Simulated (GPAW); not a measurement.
# Cu K-edge XANES of Cu (Copper, Fm-3m), part 2 of 3

Aim: the dependence of the Cu K near-edge features of Cu (Copper, Fm-3m) on volume.

GPAW 26.7.0; X-ray absorption from dipole matrix elements to empty bands, plane-wave PAW LDA.

So far. Step 2 (Ground state of the crystal): The mesh shows no gap, so the system is treated as a metal and the core electron is put at the Fermi level (neutral cell).

**4. Spectrum with XCH, Cu atom 1**

The holes are 5.7 Å apart. In GPAW the data set carries the hole's charge, so charge=0 means a charged cell and charge=-1 a neutral one. The excited electron is kept in the cell, where it fills the lowest empty states and screens the hole. After the field has converged, empty bands are computed with the density fixed and the dipole matrix elements are summed.

The absorber has 12 Cu at 2.56 Å (cuboctahedral, site symmetry m-3m).

Contents of xas.py:

```python
import numpy as np
from ase import Atoms
from ase.parallel import parprint, paropen
from gpaw import GPAW, PW, FermiDirac, Mixer, MixerDif, setup_paths
from gpaw.test import gen
setup_paths.insert(0, '.')
gen('Cu', name='fch1s', xcname='LDA', corehole=(1, 0, 1), write_xml=True)
from gpaw.mpi import world
world.barrier()

atoms = Atoms('Cu13',
    cell=[[-1.8075, 5.4225, 0],
     [5.4225, 0, 1.8075],
     [0, -1.8075, -5.4225]],
    scaled_positions=[[0, 0, 0],
     [0.38461538, 0.46153846, 0.15384615],
     [0.15384615, 0.38461538, 0.46153846],
     [0.46153846, 0.15384615, 0.38461538],
     [0.76923077, 0.92307692, 0.30769231],
     [0.23076923, 0.07692308, 0.69230769],
     [0.53846154, 0.84615385, 0.61538462],
     [0.07692308, 0.69230769, 0.23076923],
     [0.84615385, 0.61538462, 0.53846154],
     [0.69230769, 0.23076923, 0.07692308],
     [0.30769231, 0.76923077, 0.92307692],
     [0.61538462, 0.53846154, 0.84615385],
     [0.92307692, 0.30769231, 0.76923077]],
    pbc=True)
atoms.calc = calc = GPAW(legacy_gpaw=True, mode=PW(430, force_complex_dtype=True), xc='LDA', setups={0: 'fch1s'},
    kpts={'size': (5, 5, 5), 'gamma': True}, occupations=FermiDirac(0.1),
    charge=-1, mixer=Mixer(0.1, 5, 50), maxiter=150,
    convergence={'density': 0.0001, 'eigenstates': 1e-6}, txt='scf.txt')
energy = atoms.get_potential_energy() + calc.get_reference_energy()
ef = calc.get_fermi_level()
out = dict(energy=energy, fermi=ef, forces=atoms.get_forces().tolist())
parprint(f'all-electron energy {energy:.4f} eV, Fermi level {ef:.4f} eV')
ev = np.array([[calc.get_eigenvalues(k, s) for k in range(len(calc.get_ibz_k_points()))] for s in range(calc.get_number_of_spins())])
out['homo'], out['lumo'], out['counts'] = ev[ev < ef].max(), ev[ev > ef].min(), sorted(set((ev < ef).sum((0, 2)).tolist()))
out['filled'] = (ev[:, 0] < ef).sum(1).tolist()

from ase.units import Ha
from gpaw.xas import dipole_matrix_elements
nb = int(calc.get_number_of_electrons() / 2) + 94
top, nb = nb, nb + 8 + nb // 12
nscf = calc.fixed_density(kpts={'size': (7, 7, 7), 'gamma': True}, nbands=nb,
    convergence={'bands': top, 'eigenstates': 5e-3}, maxiter=60, txt='nscf.txt')
cell = atoms.cell.array
ops = [cell.T @ U.T @ np.linalg.inv(cell.T) for U in nscf.wfs.kd.symmetry.op_scc]
E = np.arange(-6, 34, 0.1)
fwhm = np.interp(E, [4, 25], [1.55, 3.5])
Y, X, zero, highest = 0, 0, 1e9, 1e9
for spin in range(nscf.get_number_of_spins()):
    wfs = nscf.wfs
    mine = wfs.bd.get_slice()  # this rank's bands
    A = dipole_matrix_elements(wfs.setups[0])
    eps = np.zeros((wfs.kd.nibzkpts, nb))
    d = np.zeros((3, A.shape[1], wfs.kd.nibzkpts, nb), complex)
    for kpt in wfs.kpt_u:
        if kpt.s == spin and 0 in kpt.P_ani:
            eps[kpt.k, mine] = kpt.eps_n * Ha
            d[:, :, kpt.k, mine] = (kpt.weight * wfs.nspins / 2) ** 0.5 * np.inner(A, kpt.P_ani[0])
    world.sum(eps)
    world.sum(d)
    T = np.einsum('amkn,bmkn->abkn', d, d.conj()).real
    T = sum(np.einsum('ai,ijkn,bj->abkn', R, T, R) for R in ops) / len(ops)
    empty = eps > ef
    zero, highest = min(zero, eps[empty].min()), min(highest, eps[:, top - 1].min())
    lines = [(eps, T, empty)] if spin == 0 else lines + [(eps, T, empty)]
for eps, T, empty in lines:
    f = np.einsum('aakn->akn', T).reshape(3, -1)
    x = eps.ravel() - zero
    w = np.interp(x, E, fwhm) / 2.35482
    g = np.exp(-0.5 * ((E[:, None] - x) / w) ** 2) / (w * (2 * np.pi) ** 0.5)
    Y = Y + (f * empty.ravel()) @ g.T
    X = X + (f * ~empty.ravel()) @ g.T
out.update(E=E.round(2).tolist(), xas=Y.tolist(), xes=X.tolist(), zero=zero, valid=highest - zero, nk=len(eps), nb=nb)
for i in range(0, len(E), 10):
    parprint(f'{E[i]:7.2f}', *(f'{v:10.3e}' for v in Y[:, i]))
import json
with paropen('out.json', 'w') as f:
    json.dump(out, f)
```

Command:

```bash
$ OMP_NUM_THREADS=1 mpirun -n 4 gpaw python xas.py
```

Numbers of over 12 decimals in the logs are rounded to 6 here.

The log of the run:

```text
Input parameters:
  charge: -1
  convergence: {density: 0.0001,
                eigenstates: 1e-06}
  kpts: {gamma: True,
         size: (5, 5, 5)}
  maxiter: 150
  mixer: {backend: pulay,
          beta: 0.1,
          method: separate,
          nmaxold: 5,
          weight: 50}
  mode: {ecut: 430.0,
         force_complex_dtype: True,
         name: pw}
  occupations: {fixmagmom: False,
                name: fermi-dirac,
                width: 0.1}
  setups: {0: fch1s}

Initialize ...

[... PAW data sets ...]

Reference energy: -575365.364872  # eV

Spin-paired calculation

[... convergence settings ...]
Symmetries present (total): 6
  [... symmetry matrices ...]

125 k-points: 5 x 5 x 5 Monkhorst-Pack grid
23 k-points in the irreducible part of the Brillouin zone
       k-points in crystal coordinates                weights
   0:     0.00000000    0.00000000    0.00000000          1/125
   1:     0.20000000    0.00000000   -0.20000000          6/125
   2:     0.20000000    0.00000000    0.00000000          6/125
   3:     0.20000000    0.20000000   -0.20000000          6/125
   4:     0.20000000    0.20000000    0.00000000          6/125
   5:     0.20000000    0.20000000    0.20000000          2/125
   6:     0.40000000   -0.20000000   -0.40000000          6/125
   7:     0.40000000   -0.20000000   -0.20000000          6/125
   8:     0.40000000   -0.20000000    0.00000000          6/125
   9:     0.40000000   -0.20000000    0.20000000          6/125
          ...
  22:     0.40000000    0.40000000    0.40000000          2/125

Wave functions: Plane wave expansion
  Cutoff energy: 430.000 eV
  Number of coefficients (min, max): 3089, 3121
  Pulay-stress correction: 0.000000 eV/Ang^3 (de/decut=0.000000)
  Using FFTW library
  Wavefunction extrapolation:
    Improved wavefunction reuse through dual PAW basis

Occupation numbers: Fermi-Dirac:
  width: 0.1000  # eV

Eigensolver
   Davidson(niter=2)

Densities:
  Coarse grid: 28*28*28 grid
  Fine grid: 56*56*56 grid
  Total Charge: 0.000000

Density mixing:
  Method: separate
  Backend: pulay
  Linear mixing parameter: 0.1
  old densities: 5
  Width of damping distribution: 1.1
  Damping of long wavelength oscillations: 50

[... Hamiltonian set-up ...]
Number of atoms: 13
Number of atomic orbitals: 117
Number of bands in calculation: 91
Number of valence electrons: 144
Bands to converge: occupied

... initialized

Initializing position-dependent things.

Density initialized from atomic densities
Creating initial wave functions:
  91 bands from LCAO basis set

          Cu       Cu
             Cu
       Cu     CuCu
        Cu        Cu
          CuCu
             Cu
       Cu       Cu

Atomic positions and initial magnetic moments

Positions:
   0 Cu     0.000000    0.000000    0.000000    ( 0.0000,  0.0000,  0.0000)
   1 Cu     1.807500    1.807500    0.000000    ( 0.0000,  0.0000,  0.0000)
   2 Cu     1.807500   -0.000000   -1.807500    ( 0.0000,  0.0000,  0.0000)
   3 Cu    -0.000000    1.807500   -1.807500    ( 0.0000,  0.0000,  0.0000)
   4 Cu     3.615000    3.615000   -0.000000    ( 0.0000,  0.0000,  0.0000)
   5 Cu     0.000000   -0.000000   -3.615000    ( 0.0000,  0.0000,  0.0000)
   6 Cu     3.615000    1.807500   -1.807500    ( 0.0000,  0.0000,  0.0000)
[...]
10 Cu     3.615000    0.000000   -3.615000    ( 0.0000,  0.0000,  0.0000)
  11 Cu     1.807500    1.807500   -3.615000    ( 0.0000,  0.0000,  0.0000)
  12 Cu     0.000000    3.615000   -3.615000    ( 0.0000,  0.0000,  0.0000)

Unit cell:
           periodic     x           y           z      points  spacing
  1. axis:    yes   -1.807500    5.422500    0.000000    28     0.1759
  2. axis:    yes    5.422500    0.000000    1.807500    28     0.1759
  3. axis:    yes    0.000000   -1.807500   -5.422500    28     0.1759

  Lengths:   5.715817   5.715817   5.715817
  Angles:  107.457603 107.457603 107.457603

Effective grid spacing dv^(1/3) = 0.1912

iter:   1   -85.023214
iter:   2   -72.965616   -1.23  -1.13
iter:   3   -67.694050   -0.66  -1.31
iter:   4   -67.404314   -2.10  -1.81
iter:   5   -67.270870   -2.50  -1.80
iter:   6   -67.446426   -1.55  -2.18
iter:   7   -67.045079   -2.14  -2.08
iter:   8   -67.037888   -3.83  -3.11
iter:   9   -67.033932c  -4.26  -3.26
iter:  10   -67.034527c  -4.03  -3.45
iter:  11   -67.033729c  -5.45  -3.50
iter:  12   -67.033902c  -4.36  -3.57
iter:  13   -67.032975c  -5.02  -3.75
iter:  14   -67.032955c  -6.08c -4.15c

Converged after 14 iterations.

Dipole moment: (0.000000, 0.000000, -0.000000) |e|*Ang

Energy contributions relative to reference atoms: (reference = -575365.364872)

Kinetic:       -152.816340
Potential:     +117.085586
External:        +0.000000
XC:             -32.660121
Entropy (-ST):   -0.131768
Local:           +1.423805
SIC:             +0.000000
--------------------------
Free energy:    -67.098838
Extrapolated:   -67.032955

Showing only first 2 kpts
 Kpt  Band  Eigenvalues  Occupancy
  0    70      7.19216    1.99720
  0    71      7.19216    1.99720
  0    72      7.74976    1.45914
  0    73      7.90085    0.74642

  1    70      7.08431    1.99905
  1    71      7.35320    1.98604
  1    72      7.54199    1.91129
[...]
Fermi level: 7.84901

No gap
No difference between direct/indirect transitions

Forces in eV/Ang:
  0 Cu    0.00000    0.00000    0.00000
  1 Cu    0.09837    0.08633   -0.00883
  2 Cu    0.08633    0.00883   -0.09837
  3 Cu    0.00883    0.09837   -0.08633
  4 Cu    0.01060   -0.09290   -0.08461
  5 Cu   -0.01060    0.09290    0.08461
  6 Cu   -0.00883   -0.09837    0.08633
[...]
10 Cu   -0.09290    0.08461   -0.01060
 11 Cu   -0.09837   -0.08633    0.00883
 12 Cu    0.08461    0.01060    0.09290
Scalar-relativistic atomic LDA calculation for Cu (Copper, Z=29)
Core hole in 1s state (1s occupation: 1.0)
600 radial gridpoints.
|------------------------------------------------|
|------------------------------------------------|
[... the atom generator's iteration count ...]

Energy contributions:
-------------------------
Kinetic:    +1336.692400
XC:           -57.131451
Potential:  -2600.779951
-------------------------
Total:      -1321.219003

state      eigenvalue         ekin         rmax
-----------------------------------------------
1s^1.0 :  -337.058981   426.036309        0.034
2s^2.0 :   -41.859242    83.018235        0.193
2p^6.0 :   -37.118937    82.366106        0.153
3s^2.0 :    -4.941495    18.413630        0.596
3p^6.0 :    -3.402187    16.582998        0.594
3d^10.0:    -0.747943    11.230631        0.562
4s^1.0 :    -0.517664     1.791433        2.006
4p^0.0 :    -0.294182     1.077284        2.520
-----------------------------------------------
(units: Bohr and Hartree)

Generating PAW setup
Kinetic energy of the core from tauc = 1233.538363
Cutoffs:
rc(s)=2.200
rc(p)=2.200
rc(d)=2.000
rc(vbar)=1.800
rc(comp)=2.000
rc(nct)=2.200

Kinetic energy of the core states: 1222.594660
Charge: 1.0
Core electrons: 17.0
Valence electrons: 11.0
Pseudo-core charge: 0.267927
Shape function alpha=2.500
Pseudo-electron charge 3.306954
state    eigenvalue         norm
--------------------------------
4s(1) :    -0.517664     1.110086
*s    :     0.482336
4p(0) :    -0.294182     1.012069
*p    :     0.705818
3d(10):    -0.747943     0.192894
*d    :     0.252057
--------------------------------

Diagonalizing with gridspacing h=0.050

state   all-electron     PAW
-------------------------------
4s:      -0.517664    -0.517809
4p:      -0.294182    -0.294289
3d:      -0.747943    -0.748405
*f:                   -0.018700
-------------------------------
all-electron energy -575432.3978 eV, Fermi level 7.8490 eV
[...]
31.00  1.357e-07  1.357e-07  1.357e-07
  32.00  1.382e-07  1.382e-07  1.382e-07
  33.00  1.401e-07  1.401e-07  1.401e-07
```

Run time: 3.7 min. Hardware: 4 MPI ranks of Arm Neoverse V1, shared host; peak memory 0.57 GiB; 15 min of CPU time.

The Cu K spectrum, Cu atom 1, excited-electron core hole (neutral cell) (energy from the lowest empty level; intensity scaled to a mean of 1 over the first 20 eV):

```csv
E (eV),intensity
-2.0,0.00
-1.4,0.01
-0.8,0.07
-0.2,0.23
0.4,0.45
1.0,0.61
1.6,0.65
2.2,0.62
2.8,0.57
3.4,0.54
4.0,0.56
4.6,0.60
5.2,0.64
5.8,0.68
6.4,0.71
7.0,0.75
7.6,0.80
8.2,0.88
8.8,0.98
9.4,1.08
10.0,1.17
10.6,1.26
11.2,1.36
11.8,1.47
12.4,1.54
13.0,1.56
13.6,1.53
14.2,1.47
14.8,1.38
15.4,1.30
16.0,1.22
16.6,1.16
17.2,1.11
17.8,1.07
18.4,1.05
19.0,1.07
19.6,1.13
20.2,1.21
20.8,1.30
21.4,1.38
22.0,1.41
22.6,1.41
23.2,1.35
23.8,1.28
24.4,1.20
25.0,1.14
25.6,1.08
26.2,1.04
26.8,0.99
27.4,0.95
28.0,0.91
28.6,0.87
29.2,0.85
29.8,0.84
30.4,0.85
31.0,0.85
31.6,0.86
```

Main maxima below 30 eV (height): 1.6 eV (0.65), 13.0 eV (1.56) and 22.2 eV (1.42). A K edge sees empty p states on the absorber.

The total-energy difference is 8991.26 eV. One term is added: -29.79 eV, since the hole is spin-paired here and a spin-polarised one costs that much less in the free atom (computed apart). The photon energy is then 8961.47 eV. The tabulated edge of the element is 8979 eV. The functional leaves an error in such absolute values: in the free atom LDA prices this hole 18.3 eV below PBE (computed apart), and PBE is itself good to a few eV.

**5. Reference energy of the supercell**

The cell changes for the next run, so it gets a reference energy of its own.

The cell differs from the one that the last finished run ended in (a 5.716 → 5.599 Å, b 5.716 → 5.599 Å, c 5.716 → 5.599 Å).

Contents of scf.py:

```python
import numpy as np
from ase import Atoms
from ase.parallel import parprint, paropen
from gpaw import GPAW, PW, FermiDirac, Mixer, MixerDif, setup_paths
from gpaw.test import gen
setup_paths.insert(0, '.')
gen('Cu', name='nch1s', xcname='LDA', corehole=(1, 0, 0), write_xml=True)
from gpaw.mpi import world
world.barrier()

atoms = Atoms('Cu13',
    cell=[[-1.77060189, 5.31180567, 0],
     [5.31180567, 0, 1.77060189],
     [0, -1.77060189, -5.31180567]],
    scaled_positions=[[0, 0, 0],
     [0.38461538, 0.46153846, 0.15384615],
     [0.15384615, 0.38461538, 0.46153846],
     [0.46153846, 0.15384615, 0.38461538],
     [0.76923077, 0.92307692, 0.30769231],
     [0.23076923, 0.07692308, 0.69230769],
     [0.53846154, 0.84615385, 0.61538462],
     [0.07692308, 0.69230769, 0.23076923],
     [0.84615385, 0.61538462, 0.53846154],
     [0.69230769, 0.23076923, 0.07692308],
     [0.30769231, 0.76923077, 0.92307692],
     [0.61538462, 0.53846154, 0.84615385],
     [0.92307692, 0.30769231, 0.76923077]],
    pbc=True)
atoms.calc = calc = GPAW(legacy_gpaw=True, mode=PW(430, force_complex_dtype=True), xc='LDA', setups={0: 'nch1s'},
    kpts={'size': (5, 5, 5), 'gamma': True}, occupations=FermiDirac(0.1),
    charge=0, mixer=Mixer(0.1, 5, 50), maxiter=150,
    convergence={'density': 0.0001, 'eigenstates': 1e-6}, txt='scf.txt')
energy = atoms.get_potential_energy() + calc.get_reference_energy()
ef = calc.get_fermi_level()
out = dict(energy=energy, fermi=ef, forces=atoms.get_forces().tolist())
parprint(f'all-electron energy {energy:.4f} eV, Fermi level {ef:.4f} eV')
ev = np.array([[calc.get_eigenvalues(k, s) for k in range(len(calc.get_ibz_k_points()))] for s in range(calc.get_number_of_spins())])
out['homo'], out['lumo'], out['counts'] = ev[ev < ef].max(), ev[ev > ef].min(), sorted(set((ev < ef).sum((0, 2)).tolist()))
out['filled'] = (ev[:, 0] < ef).sum(1).tolist()
import json
with paropen('out.json', 'w') as f:
    json.dump(out, f)
```

Command:

```bash
$ OMP_NUM_THREADS=1 mpirun -n 4 gpaw python scf.py
```

The log of the run:

```text
Input parameters:
  convergence: {density: 0.0001,
                eigenstates: 1e-06}
  kpts: {gamma: True,
         size: (5, 5, 5)}
  maxiter: 150
  mixer: {backend: pulay,
          beta: 0.1,
          method: separate,
          nmaxold: 5,
          weight: 50}
  mode: {ecut: 430.0,
         force_complex_dtype: True,
         name: pw}
  occupations: {fixmagmom: False,
                name: fermi-dirac,
[...]
*s    :     0.821514
4p(0) :    -0.028757     1.001617
*p    :     0.971243
3d(10):    -0.195673     0.277238
*d    :     0.804327
--------------------------------

Diagonalizing with gridspacing h=0.050

state   all-electron     PAW
-------------------------------
4s:      -0.178486    -0.178572
4p:      -0.028757    -0.028678
3d:      -0.195673    -0.196155
*f:                    0.071609
-------------------------------
all-electron energy -584424.0580 eV, Fermi level 8.4679 eV
[key lines of the parts left out:]
Converged after 11 iterations.
Dipole moment: (0.000000, 0.000000, 0.000000) |e|*Ang
Free energy:    -59.855582
Fermi level: 8.46793
```

Run time: 51 s. Hardware: 4 MPI ranks; peak memory 0.28 GiB; 3.4 min of CPU time.

Reference energy: -584424.058 eV with the cores included.

**6. Spectrum with XCH, Cu atom 1**

Shorter bonds are expected to push antibonding states and scattering resonances up, and longer ones down; the cell is scaled to test that.

Changed against the first core-hole run: volume scale from 1 to 0.94.

Edit xas.py of step 4 so:

```diff
@@ -11,5 +11,5 @@
 atoms = Atoms('Cu13',
-    cell=[[-1.8075, 5.4225, 0],
-     [5.4225, 0, 1.8075],
-     [0, -1.8075, -5.4225]],
+    cell=[[-1.77060189, 5.31180567, 0],
+     [5.31180567, 0, 1.77060189],
+     [0, -1.77060189, -5.31180567]],
     scaled_positions=[[0, 0, 0],
@@ -42,3 +42,3 @@
 from gpaw.xas import dipole_matrix_elements
-nb = int(calc.get_number_of_electrons() / 2) + 94
+nb = int(calc.get_number_of_electrons() / 2) + 89
 top, nb = nb, nb + 8 + nb // 12
```

Command:

```bash
$ OMP_NUM_THREADS=1 mpirun -n 4 gpaw python xas.py
```

The log of the run:

```text
Input parameters:
  charge: -1
  convergence: {density: 0.0001,
                eigenstates: 1e-06}
  kpts: {gamma: True,
         size: (5, 5, 5)}
  maxiter: 150
  mixer: {backend: pulay,
          beta: 0.1,
          method: separate,
          nmaxold: 5,
          weight: 50}
  mode: {ecut: 430.0,
         force_complex_dtype: True,
         name: pw}
  occupations: {fixmagmom: False,
[...]
*d    :     0.252057
--------------------------------

Diagonalizing with gridspacing h=0.050

state   all-electron     PAW
-------------------------------
4s:      -0.517664    -0.517809
4p:      -0.294182    -0.294289
3d:      -0.747943    -0.748405
*f:                   -0.018700
-------------------------------
all-electron energy -575432.6685 eV, Fermi level 8.6898 eV
[...]
32.00  1.370e-07  1.370e-07  1.370e-07
  33.00  1.389e-07  1.389e-07  1.389e-07
[key lines of the parts left out:]
Converged after 17 iterations.
Dipole moment: (0.000000, 0.000000, 0.000000) |e|*Ang
Free energy:    -67.368692
Fermi level: 8.68982
```

Wall time 3.4 min (4 MPI ranks); peak memory 0.55 GiB.

| E (eV) | first run | this run |
| --- | --- | --- |
| -2.0 | 0.00 | 0.00 |
| -1.0 | 0.04 | 0.04 |
| 0.0 | 0.30 | 0.32 |
| 1.0 | 0.61 | 0.64 |
| 2.0 | 0.64 | 0.66 |
| 3.0 | 0.55 | 0.57 |
| 4.0 | 0.56 | 0.54 |
| 5.0 | 0.63 | 0.62 |
| 6.0 | 0.69 | 0.69 |
| 7.0 | 0.75 | 0.74 |
| 8.0 | 0.85 | 0.82 |
| 9.0 | 1.01 | 0.95 |
| 10.0 | 1.17 | 1.12 |
| 11.0 | 1.33 | 1.26 |
| 12.0 | 1.50 | 1.43 |
| 13.0 | 1.56 | 1.56 |
| 14.0 | 1.49 | 1.55 |
| 15.0 | 1.35 | 1.44 |
| 16.0 | 1.22 | 1.30 |
| 17.0 | 1.13 | 1.18 |
| 18.0 | 1.06 | 1.10 |
| 19.0 | 1.07 | 1.05 |
| 20.0 | 1.18 | 1.08 |
| 21.0 | 1.33 | 1.21 |
| 22.0 | 1.41 | 1.36 |
| 23.0 | 1.38 | 1.43 |
| 24.0 | 1.25 | 1.37 |
| 25.0 | 1.14 | 1.25 |
| 26.0 | 1.05 | 1.15 |
| 27.0 | 0.98 | 1.10 |
| 28.0 | 0.91 | 1.04 |
| 29.0 | 0.86 | 0.97 |
| 30.0 | 0.84 | 0.90 |
| 31.0 | 0.85 | 0.87 |

The scaled spectrum changes by 7 % r.m.s. The highest intensity below 24 eV goes from 13.0 eV (1.56) to 13.4 eV (1.57).

The photon energy of the zero moves by +0.13 eV.

**7. Reference energy of the supercell**

The cell changes for the next run, so it gets a reference energy of its own.

The cell differs from the one that the last finished run ended in (a 5.599 → 5.658 Å, b 5.599 → 5.658 Å, c 5.599 → 5.658 Å).

Edit scf.py of step 5 so:

```diff
@@ -11,5 +11,5 @@
 atoms = Atoms('Cu13',
-    cell=[[-1.77060189, 5.31180567, 0],
-     [5.31180567, 0, 1.77060189],
-     [0, -1.77060189, -5.31180567]],
+    cell=[[-1.78924118, 5.36772353, 0],
+     [5.36772353, 0, 1.78924118],
+     [0, -1.78924118, -5.36772353]],
     scaled_positions=[[0, 0, 0],
```

Command:

```bash
$ OMP_NUM_THREADS=1 mpirun -n 4 gpaw python scf.py
```

The log of the run:

```text
Input parameters:
  convergence: {density: 0.0001,
                eigenstates: 1e-06}
  kpts: {gamma: True,
         size: (5, 5, 5)}
  maxiter: 150
  mixer: {backend: pulay,
          beta: 0.1,
          method: separate,
          nmaxold: 5,
          weight: 50}
  mode: {ecut: 430.0,
         force_complex_dtype: True,
         name: pw}
  occupations: {fixmagmom: False,
                name: fermi-dirac,
[...]
*s    :     0.821514
4p(0) :    -0.028757     1.001617
*p    :     0.971243
3d(10):    -0.195673     0.277238
*d    :     0.804327
--------------------------------

Diagonalizing with gridspacing h=0.050

state   all-electron     PAW
-------------------------------
4s:      -0.178486    -0.178572
4p:      -0.028757    -0.028678
3d:      -0.195673    -0.196155
*f:                    0.071609
-------------------------------
all-electron energy -584423.9269 eV, Fermi level 8.0361 eV
[key lines of the parts left out:]
Converged after 11 iterations.
Dipole moment: (-0.000000, 0.000000, 0.000000) |e|*Ang
Free energy:    -59.725454
Fermi level: 8.03605
```

Run time: 50 s. Hardware: 4 MPI ranks; peak memory 0.29 GiB.

Reference energy: -584423.927 eV with the cores included.

[end of part 2 of 3]

[Banner, clock and machine lines of the logs are left out without a mark of their own.]

[Logs are printed without paths, hosts, clocks, repeated set-up lines and the standing remarks that a program may print on its own settings, such as how far it seeks lower states.]

[Hosts, paths, dates, database ids (printed as entryN), source tags and the programs' standing remarks are cut or masked in the printed files.]

[Lists of maxima count a maximum above −3 eV only where it reaches 4 % of the highest in the window and stands out from its surroundings by 2 % of it (1.5 % where it reaches 55 %); shoulders and weaker maxima are passed over, and of the rest the first, up to two pre-edge ones and the few strongest are named.]
